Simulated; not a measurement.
# Calculated records

```cif
data_basr3al16
_symmetry_space_group_name_H-M 'Immm'
_symmetry_Int_Tables_number 71
_cell_length_a 6.3252
_cell_length_b 11.1515
_cell_length_c 12.6505
_cell_angle_alpha 90.000
_cell_angle_beta 90.000
_cell_angle_gamma 90.000
_cell_volume 892.31
loop_
_atom_site_label
_atom_site_type_symbol
_atom_site_symmetry_multiplicity
_atom_site_Wyckoff_symbol
_atom_site_fract_x
_atom_site_fract_y
_atom_site_fract_z
_atom_site_occupancy
Sr1 Sr 4 j 0.50000 0.00000 0.74987 1
Sr2 Sr 2 c 0.00000 0.00000 0.50000 1
Ba1 Ba 2 a 0.00000 0.00000 0.00000 1
Al1 Al 8 l 0.00000 0.11689 0.25104 1
Al2 Al 4 h 0.00000 0.61718 0.50000 1
Al3 Al 4 g 0.50000 0.11676 0.50000 1
Al4 Al 16 o 0.74994 0.25000 0.62526 1
_calc_subject 'Effective band structure of BaSr3Al16 (Ba on 25 % of the Sr sites, one arrangement)'
_calc_method 'DFT, PBEsol, plane-wave PAW, default files, scalar-relativistic'
_calc_program 'unnamed code'
_calc_settings_of_one_run 'cutoff 420 eV, 6×6×6 k-mesh, Fermi-Dirac occupations, smearing width 0.05 eV, photon energies (21.2, 100, 600, 1486.7, 9251.7) eV, gaussian fwhm 0.45 eV, lorentzian fwhm at zero 0.2 eV, lorentzian slope 0.03 eV per eV, sample temperature 300 K, light linear, emission gaussian fwhm 0.2 eV, DOS method Gaussian, spectral half width 0.05 eV, supercell matrix ([-1, 1, 0], [0, -1, -2], [-1, -2, -2]), paw'
_calc_cost '2 runs, 59 s in all on 8 threads of Intel Xeon at 2.60GHz (Ice Lake), shared host (the runs of this entry)'
_calc_notes 'The structure was built from a prototype and need not be the compound’s stable phase. The program’s warnings: gradients without spin orbit. At 1486.7 eV the valence spectrum has its highest listed peak within 13 eV at 12.9 eV (Ba 5p), and the deeper Sr 4p line at 17.4 eV is higher still (without the spin–orbit splitting that a measurement shows). Spin–orbit coupling is left out, which matters for the heavy atoms here.'
_calc_least_gap_of_the_main_run_on_its_meshes_and_path 'under 0.05 eV or none'
_calc_weight_of_the_stored_levels_near_the_edges_6_ev_each_way_at_most_held_by_levels_of_under_half_a_state '15 %, in 10.5 levels a point'
_calc_strongest_listed_peak_within_13_ev_of_the_zero_at_1486p7_ev '12.9 eV binding, mostly Ba 5p'
_calc_strongest_listed_peak_within_13_ev_of_the_zero_at_21p2_ev '1.0 eV binding, mostly Sr 4d*'
```

[Logs are printed without paths, hosts, clocks, repeated set-up lines and the standing remarks that a program may print on its own settings, such as how far it seeks lower states.]

[Hosts, paths, dates, database ids (printed as entryN), source tags and the programs' standing remarks are cut or masked in the printed files.]

[Maps of the electrostatic potential energy from the program leave out the sawtooth potential of an applied field or a dipole correction, so their vacuum need not be flat; work functions include it.]
